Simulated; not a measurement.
# Metal on semiconductor: SiC/GaN/Hf, part 4 of 5

Is SiC/GaN/Hf a contact for electrons or for holes? The semiconductor is SiC zinc blende(111), undoped, with its far face capped by hydrogen, and the metal is Hf hcp(0001), with GaN zinc blende(111) between them (whole bilayers). After relaxation the nearest pair at the metal is Hf–Ga at 3.10 Å, at a slant. The common net has a side of 3.097 Å, which strains the semiconductor by +0.0 %, the layer between by -3.7 % and the metal by -3.2 %, against typed lattice constants near PBE's. The first steps treat the bulk crystals alone.

PBE DFT, plane waves, PAW files (the session's first sound run).

So far. Step 4 (Relaxation): The largest force component on a free atom ends at 0.021 eV/Å. At one or more of this run's solves the program warned of density in the dipole ramp over its bound, where dipole, forces and levels can be off. Step 5 (T(E) from the semiconductor into the metal, atomic …): The semiconductor's channels close between -1.40 and +0.05 eV.

## Step 6: T(E) from the semiconductor into the metal, atomic planes in the barrier 6, gap between the electrodes 10.53 Å

Level of this step: PBE DFT, plane waves, PAW files; ballistic transmission by layer matching between semi-infinite leads.

System of this step: SiC/GaN/Hf. The cell holds 39 atoms: 10 C, 10 Si, 3 N, 3 Ga, 12 Hf and 1 H. Its edges and angles: a = 3.097 Å, b = 3.097 Å, c = 91.537 Å, α = 90.0°, β = 90.0°, γ = 120.0°. Regions: left electrode, 20 atoms (10 C and 10 Si); barrier, 6 atoms (3 N and 3 Ga); right electrode, 12 atoms (12 Hf). Vacuum lies along c.

A thicker layer between them.

Contents of input.yaml:

```yaml
crystal:
  lattice:
    - [3.097, 0.0, 0.0]
    - [-1.5485, 2.6820806755, 0.0]
    - [0.0, 0.0, 91.5369008734]
  atoms:
    - { symbol: C, position: [0.66666667, 0.33333333, 0.1649607957] }
    - { symbol: Si, position: [0.0, 0.0, 0.1718663095] }
    - { symbol: C, position: [0.0, 0.0, 0.1925854192] }
    - { symbol: Si, position: [0.33333333, 0.66666667, 0.1994909331] }
    - { symbol: C, position: [0.33333333, 0.66666667, 0.2202100428] }
    - { symbol: Si, position: [0.66666667, 0.33333333, 0.2271155567] }
    - { symbol: C, position: [0.66666667, 0.33333333, 0.2478346664] }
    - { symbol: Si, position: [0.0, 0.0, 0.2547401802] }
    - { symbol: C, position: [0.0, 0.0, 0.27545929] }
    - { symbol: Si, position: [0.33333333, 0.66666667, 0.2823648038] }
    - { symbol: C, position: [0.33333333, 0.66666667, 0.3030839136] }
    - { symbol: Si, position: [0.66666667, 0.33333333, 0.3099894274] }
    - { symbol: C, position: [0.66666667, 0.33333333, 0.3307085372] }
    - { symbol: Si, position: [0.0, 0.0, 0.337614051] }
    - { symbol: C, position: [0.0, 0.0, 0.3583331608] }
    - { symbol: Si, position: [0.33333333, 0.66666667, 0.3652386746] }
    - { symbol: C, position: [0.33333333, 0.66666667, 0.3859577843] }
    - { symbol: Si, position: [0.66666667, 0.33333333, 0.3928632982] }
    - { symbol: C, position: [0.66666667, 0.33333333, 0.4137043196] }
    - { symbol: Si, position: [0.0, 0.0, 0.4202989331] }
    - { symbol: "N", position: [0.0, 0.0, 0.4397535498] }
    - { symbol: Ga, position: [0.33333333, 0.66666667, 0.4483718662] }
    - { symbol: "N", position: [0.33333333, 0.66666667, 0.4690769109] }
    - { symbol: Ga, position: [0.66666667, 0.33333333, 0.4776294399] }
    - { symbol: "N", position: [0.66666667, 0.33333333, 0.4984259547] }
    - { symbol: Ga, position: [0.0, 0.0, 0.5076323508] }
    - { symbol: Hf, position: [0.33333333, 0.66666667, 0.5353375589] }
    - { symbol: Hf, position: [0.0, 0.0, 0.5628035162] }
    - { symbol: Hf, position: [0.33333333, 0.66666667, 0.5914765432] }
    - { symbol: Hf, position: [0.0, 0.0, 0.6198742846] }
    - { symbol: Hf, position: [0.33333333, 0.66666667, 0.6482720261] }
    - { symbol: Hf, position: [0.0, 0.0, 0.6766697675] }
    - { symbol: Hf, position: [0.33333333, 0.66666667, 0.7050675089] }
    - { symbol: Hf, position: [0.0, 0.0, 0.7334652503] }
    - { symbol: Hf, position: [0.33333333, 0.66666667, 0.7618629917] }
    - { symbol: Hf, position: [0.0, 0.0, 0.7902607331] }
    - { symbol: Hf, position: [0.33333333, 0.66666667, 0.8186584745] }
    - { symbol: Hf, position: [0.0, 0.0, 0.8470562159] }
    - { symbol: H, position: [0.66666667, 0.33333333, 0.1529437841] }
kpoints:
  mp_grid: { grid: [12, 12, 1] }
scf:
  occupations: { method: fermi_dirac, width: 0.1 }
  max_iter: 150
hamiltonian:
  xc: pbe
efield:
  axis: 3
  dipole_correction: true
output:
  transmission:
    kmesh: [18, 18]
    e_range: [-2.5, 2.5]
    de: 0.05
    leads: [[8, 10], [32, 34]]
  dos: { projected: true, e_range: [-6, 5], de: 0.05 }
  write_potential: true
  write_density: true
  volumetric_format: npy
```

Command:

```console
$ dft run input.yaml --threads 4 --pin off --max-ram 12288MiB --backend cpu --events-out ev --progress --plain --runs-dir out
```

Numbers of over 12 decimals in the logs are rounded to 6 here.

Log:

```text
[...]
Crystal: 39 atoms, lattice volume = 760.342 Å³
Basis set: ecut = 420 eV, 14777 PW (Γ)
Bands: 269, of which v1, the nominal top of the filled ones, is band 224 counted from 1 (223 counted from 0)
Symmetry: 6 space group operations
[...]
k-points: 19 of 144 (time reversal used)
[...]
SCF iter   1: F=—  HF=-210047.335646 eV  |F-HF|=—  |Δ(HF+E_count)|=         —  Δρ=1.32e-2  dr2=7.18e2  ethr=1.77e-3  p=-0.020 e·Å  D=-4.79e-3 V/Å  ΔV_dip=0.44 eV  dr2_dipole=5.29e2  V_vac-E_F(+/−)=4.56/4.12 eV  ⟨swp⟩=6.7  Hψ=21060  notcnv=0  defer=191
[...]
SCF iter  19: F=-210046.148976 eV  HF=-210046.148976 eV  |F-HF|=6.20e-8  |Δ(HF+E_count)|=   5.88e-9  Δρ=1.21e-6  dr2=5.10e-8  ethr=2.24e-11  p=-0.071 e·Å  D=-1.70e-2 V/Å  ΔV_dip=1.56 eV  dr2_dipole=2.44e-8  V_vac-E_F(+/−)=4.43/2.87 eV  ⟨swp⟩=16.5  Hψ=19980  notcnv=0
SCF 1 converged in 19 iterations: F = -210046.148976 eV  dr2 = 5.10e-8
[...]
transmission: 248 of 2479 steps passed
transmission: 496 of 2479 steps passed
[...]
transmission: 2479 of 2479 steps passed
[...]
SCF converged after 19 iterations
Free energy (F): -210046.148976 eV
[...]
Internal energy: -210045.735195 eV  (E = F + TS)
E sigma→0 (E₀):  -210045.942085 eV
Entropy (-TS):   -0.413781 eV (-10.610 meV/atom)
Fermi energy:    10.030295 eV
Dipole field:    D = -0.017121 V/Å  (p = -0.071940 e·Å, saw-weighted, corrected)
Work function:   Φ+ = 4.4343 eV   Φ− = 2.8672 eV
[...]
--- Band table (eV; the first three rows and the last of 19) ---
  k-point 0: bands = [... 220 lower, 10.4923, 10.6995, 10.8516, 10.9376, 11.2325, 11.2797, 11.2797, 11.2869, ... 41 higher]
  k-point 1: bands = [... 220 lower, 10.4906, 10.6570, 10.7021, 10.7239, 11.0083, 11.0360, 11.1020, 11.1506, ... 41 higher]
  k-point 2: bands = [... 220 lower, 10.1667, 10.1947, 10.2706, 10.3772, 10.4933, 10.5477, 10.6912, 10.8453, ... 41 higher]
  k-point 18: bands = [... 220 lower, 8.7823, 8.9285, 9.1073, 9.9448, 9.9538, 9.9890, 10.0204, 10.0471, ... 41 higher]
--- Transmission ---
  basis      : 73 plane waves across, 67 finite elements along
  points     : 37, standing for a mesh of 18 x 18
[...]
channels       : 9.259259e-3 a spin
[...]
slowest decay  : 0.0956 /Å at (0.4444, 0.0000)
[...]
channels       : 6.296296e-1 a spin
[...]
slowest decay  : 0.0569 /Å at (0.2222, 0.0000)
  junction   : crystal 0 to crystal 1, 26.48 to 62.54 Å
    transmission   : 0.000000e0 a spin
[...]
```

Run time: 10 min. Hardware: 4 threads of Arm Neoverse V1, shared host; peak memory 6.6 GiB; 40 min of CPU time.

This step gave:

```yaml
free_energy: -210046.1490 eV
fermi_energy: 10.03 eV
channels_of_the_lower_lead: 0.009259
potential_step_in_the_lower_lead: 47.2 meV
potential_step_in_the_upper_lead: 32.8 meV
work_function_upper_face: 4.434 eV
work_function_lower_face: 2.867 eV
dipole_moment: -0.07194 e·Å
dipole_field: -0.01712 V/Å
```

One spin. The transmission, zone mean by energy, zero at the Fermi level:

energy (eV), transmission, zone mean and a bar:
```
    -2.50     0.0096 ###
    -2.35     0.0099 ###
    -2.15     0.0011 
    -2.00     0.0004 
    -1.80     0.0000 
    -1.65     0.0000 
    -1.45     0.0000 
    -1.30     0.0000 
    -1.10     0.0000 
    -0.95     0.0000 
    -0.80     0.0000 
    -0.60     0.0000 
    -0.45     0.0000 
    -0.25     0.0000 
    -0.10     0.0000 
     0.00     0.0000 
     0.10     0.0000 
     0.25     0.0000 
     0.45     0.0000 
     0.60     0.0000 
     0.80     0.0052 ##
     0.95     0.0098 ###
     1.10     0.0101 ###
     1.30     0.0191 ######
     1.45     0.0625 #####################
     1.50     0.0910 ##############################
     1.65     0.0717 ########################
     1.80     0.0697 #######################
     2.00     0.0836 ############################
     2.05     0.0906 ##############################
     2.15     0.0712 #######################
     2.20     0.0821 ###########################
     2.35     0.0471 ################
     2.50     0.0506 #################
```

One spin. The open channels, zone mean by energy, zero at the Fermi level:

```
energy (eV)  lower lead  upper lead
     -2.400        1.05       0.593
     -2.200        0.75       0.639
     -2.000       0.583       0.552
     -1.800       0.398       0.552
     -1.600       0.213       0.528
     -1.400      0.0463       0.719
     -1.200           0        1.12
     -1.000           0        1.25
     -0.800           0        1.19
     -0.600           0        1.01
     -0.400           0       0.426
     -0.200           0       0.451
      0.000     0.00926       0.630
      0.200      0.0278        1.06
      0.400      0.0648        1.26
      0.600       0.120        1.26
      0.800       0.176        1.12
      1.000       0.213        1.06
      1.200       0.306        0.75
      1.400       0.343       0.765
      1.600       0.398       0.886
      1.800       0.528       0.923
      2.000       0.602       0.948
      2.200       0.639        1.16
      2.400       0.713        1.16
```

Projected DOS an atom over height of the atomic layer and energy from the Fermi level. Layers: H C Si C Si C Si C Si C Si C Si C Si C Si C Si C Si N Ga N Ga N Ga Hf Hf Hf Hf Hf Hf Hf Hf Hf Hf Hf Hf; projections on atoms miss part of the total, and the computed bands can run out at the top of the range; a column is the mean of 3 neighbouring layers, the last of those left over.

Ten even steps from '_' (0.00 states/eV) to '@' (1.55 states/eV), each cell a mean:
```
______________....--------
....::..::..::..::========
..::::..::..::....==----++
........::::::::..======++
..______......::__--====++
____..__..__....__++++++**
____________..__..%%******
__________________**####**
__________________@@@@@@@@
__________________%%%%@@@@
__________________==----**
__________________%%@@@@%%
________________::########
........________::++======
..::..::....__..::==++++++
::==::--::--..::::++====++
::--::--::==::--::========
::==::--::--::==----------
::==--==------==::........
..--::--::--::==::........
::::::::::--::==..________
::::::::::::::::..________
```
Columns: height of the atomic layer (Å) from 14.9 to 74.9 (not evenly spaced); rows upwards: energy from the Fermi level (eV) from -6 to 5.

The semiconductor's channels close between -1.40 and +0.00 eV. In the worse lead the potential repeats within 47 meV, which the program flags as too much for a lead, so a field runs through the lead, as a polar stacking gives, or the lead is short.

## Step 7: The contact's transmission, atomic planes in the barrier 8, gap between the electrodes 13.22 Å

System of this step: SiC/GaN/Hf. The cell holds 41 atoms: 10 C, 10 Si, 4 N, 4 Ga, 12 Hf and 1 H. Its edges and angles: a = 3.097 Å, b = 3.097 Å, c = 94.223 Å, α = 90.0°, β = 90.0°, γ = 120.0°. Regions: left electrode, 20 atoms (10 C and 10 Si); barrier, 8 atoms (4 N and 4 Ga); right electrode, 12 atoms (12 Hf). Vacuum lies along c.

A thicker layer between them.

Contents of input.yaml:

```yaml
crystal:
  lattice:
    - [3.097, 0.0, 0.0]
    - [-1.5485, 2.6820806755, 0.0]
    - [0.0, 0.0, 94.2234213921]
  atoms:
    - { symbol: C, position: [0.66666667, 0.33333333, 0.1602573944] }
    - { symbol: Si, position: [0.0, 0.0, 0.1669660165] }
    - { symbol: C, position: [0.0, 0.0, 0.1870943781] }
    - { symbol: Si, position: [0.33333333, 0.66666667, 0.1938030003] }
    - { symbol: C, position: [0.33333333, 0.66666667, 0.2139313619] }
    - { symbol: Si, position: [0.66666667, 0.33333333, 0.2206399841] }
    - { symbol: C, position: [0.66666667, 0.33333333, 0.2407683457] }
    - { symbol: Si, position: [0.0, 0.0, 0.2474769679] }
    - { symbol: C, position: [0.0, 0.0, 0.2676053294] }
    - { symbol: Si, position: [0.33333333, 0.66666667, 0.2743139516] }
    - { symbol: C, position: [0.33333333, 0.66666667, 0.2944423132] }
    - { symbol: Si, position: [0.66666667, 0.33333333, 0.3011509354] }
    - { symbol: C, position: [0.66666667, 0.33333333, 0.321279297] }
    - { symbol: Si, position: [0.0, 0.0, 0.3279879192] }
    - { symbol: C, position: [0.0, 0.0, 0.3481162808] }
    - { symbol: Si, position: [0.33333333, 0.66666667, 0.3548249029] }
    - { symbol: C, position: [0.33333333, 0.66666667, 0.3749532645] }
    - { symbol: Si, position: [0.66666667, 0.33333333, 0.3816618867] }
    - { symbol: C, position: [0.66666667, 0.33333333, 0.401908684] }
    - { symbol: Si, position: [0.0, 0.0, 0.4083152703] }
    - { symbol: "N", position: [0.0, 0.0, 0.4272151924] }
    - { symbol: Ga, position: [0.33333333, 0.66666667, 0.4355877813] }
    - { symbol: "N", position: [0.33333333, 0.66666667, 0.4557024788] }
    - { symbol: Ga, position: [0.66666667, 0.33333333, 0.4640111561] }
    - { symbol: "N", position: [0.66666667, 0.33333333, 0.4842147158] }
    - { symbol: Ga, position: [0.0, 0.0, 0.492523393] }
    - { symbol: "N", position: [0.0, 0.0, 0.5127269527] }
    - { symbol: Ga, position: [0.33333333, 0.66666667, 0.5216708538] }
    - { symbol: Hf, position: [0.66666667, 0.33333333, 0.5485861245] }
    - { symbol: Hf, position: [0.33333333, 0.66666667, 0.5752689659] }
    - { symbol: Hf, position: [0.66666667, 0.33333333, 0.6031244608] }
    - { symbol: Hf, position: [0.33333333, 0.66666667, 0.6307125191] }
    - { symbol: Hf, position: [0.66666667, 0.33333333, 0.6583005774] }
    - { symbol: Hf, position: [0.33333333, 0.66666667, 0.6858886357] }
    - { symbol: Hf, position: [0.66666667, 0.33333333, 0.713476694] }
    - { symbol: Hf, position: [0.33333333, 0.66666667, 0.7410647522] }
    - { symbol: Hf, position: [0.66666667, 0.33333333, 0.7686528105] }
    - { symbol: Hf, position: [0.33333333, 0.66666667, 0.7962408688] }
    - { symbol: Hf, position: [0.66666667, 0.33333333, 0.8238289271] }
    - { symbol: Hf, position: [0.33333333, 0.66666667, 0.8514169854] }
    - { symbol: H, position: [0.66666667, 0.33333333, 0.1485830146] }
kpoints:
  mp_grid: { grid: [12, 12, 1] }
scf:
  occupations: { method: fermi_dirac, width: 0.1 }
  max_iter: 150
hamiltonian:
  xc: pbe
efield:
  axis: 3
  dipole_correction: true
output:
  transmission:
    kmesh: [18, 18]
    e_range: [-2.5, 2.5]
    de: 0.05
    leads: [[8, 10], [34, 36]]
  dos: { projected: true, e_range: [-6, 5], de: 0.05 }
  write_potential: true
  write_density: true
  volumetric_format: npy
```

Log:

```text
[...]
Crystal: 41 atoms, lattice volume = 782.658 Å³
Basis set: ecut = 420 eV, 15219 PW (Γ)
Bands: 279, of which v1, the nominal top of the filled ones, is band 233 counted from 1 (232 counted from 0)
Symmetry: 6 space group operations
[...]
k-points: 19 of 144 (time reversal used)
[...]
points     : 37, standing for a mesh of 18 x 18
[...]
channels       : 9.259259e-3 a spin
[...]
slowest decay  : 0.0947 /Å at (0.4444, 0.0000)
[...]
channels       : 6.296296e-1 a spin
[...]
slowest decay  : 0.0569 /Å at (0.2222, 0.0000)
  junction   : crystal 0 to crystal 1, 26.48 to 65.23 Å
    transmission   : 0.000000e0 a spin
[...]
[key lines of the parts left out:]
SCF converged after 21 iterations
Free energy (F): -214213.901744 eV
Fermi energy:    10.092526 eV
Dipole field:    D = -0.016686 V/Å  (p = -0.072170 e·Å, saw-weighted, corrected)
Work function:   Φ+ = 4.4352 eV   Φ− = 2.8630 eV
```

Wall time 14 min (4 threads); peak memory 7 GiB.

One spin. The transmission, zone mean by energy, zero at the Fermi level:

energy (eV), transmission, zone mean and a bar:
```
   -2.400     0.0022 #
   -2.200     0.0009 
   -2.000     0.0001 
   -1.800     0.0000 
   -1.600     0.0000 
   -1.400     0.0000 
   -1.200     0.0000 
   -1.000     0.0000 
   -0.800     0.0000 
   -0.600     0.0000 
   -0.400     0.0000 
   -0.200     0.0000 
    0.000     0.0000 
    0.200     0.0000 
    0.400     0.0000 
    0.600     0.0000 
    0.800     0.0018 #
    1.000     0.0035 #
    1.200     0.0033 #
    1.400     0.0118 ####
    1.600     0.0686 ##########################
    1.800     0.0416 ###############
    2.000     0.0536 ####################
    2.200     0.0740 ############################
    2.250     0.0806 ##############################
    2.400     0.0720 ###########################
```

The semiconductor's channels close between -1.40 and +0.00 eV. In the worse lead the potential repeats within 48 meV, which the program flags as too much for a lead, so a field runs through the lead, as a polar stacking gives, or the lead is short.

## Step 8: Comparing the runs

Times are for 4 threads of Arm Neoverse V1, shared host. The series side by side:

```csv
no.,gap between the electrodes (Å),potential step in the lower lead (meV),time,memory (GiB)
1,7.84,42,9.2 min,6.2
2,10.53,47.2,10 min,6.6
3,13.22,47.6,14 min,7.0
```

The runs together. Table of transmission, zone mean by energy, zero at the Fermi level:

```csv
energy (eV),7.84,10.53,13.22
-2.400,0.0364,0.00657,0.00224
-2.200,0.0105,0.00152,9.1e-4
-2.000,0.00245,3.7e-4,1.1e-4
-1.800,1.2e-4,2.0e-5,5.7e-6
-1.600,0,0,0
-1.400,0,0,0
-1.200,0,0,0
-1.000,0,0,0
-0.800,0,0,0
-0.600,0,0,0
-0.400,0,0,0
-0.200,0,0,0
0.000,0,0,0
0.200,0,0,0
0.400,0,0,0
0.600,0,0,0
0.800,0.0204,0.00516,0.00177
1.000,0.0332,0.0103,0.00351
1.200,0.0158,0.00645,0.00326
1.400,0.0743,0.0302,0.0118
1.500,0.112,0.0910,0.0497
1.600,0.117,0.0854,0.0686
1.800,0.158,0.0697,0.0416
2.000,0.168,0.0836,0.0536
2.050,0.157,0.0906,0.0613
2.200,0.120,0.0821,0.0740
2.250,0.101,0.0596,0.0806
2.400,0.0643,0.0513,0.0720
```

[end of part 4 of 5]

[Logs are printed without paths, hosts, clocks, repeated set-up lines and the standing remarks that a program may print on its own settings, such as how far it seeks lower states.]

[Hosts, paths, dates, database ids (printed as entryN), source tags and the programs' standing remarks are cut or masked in the printed files.]
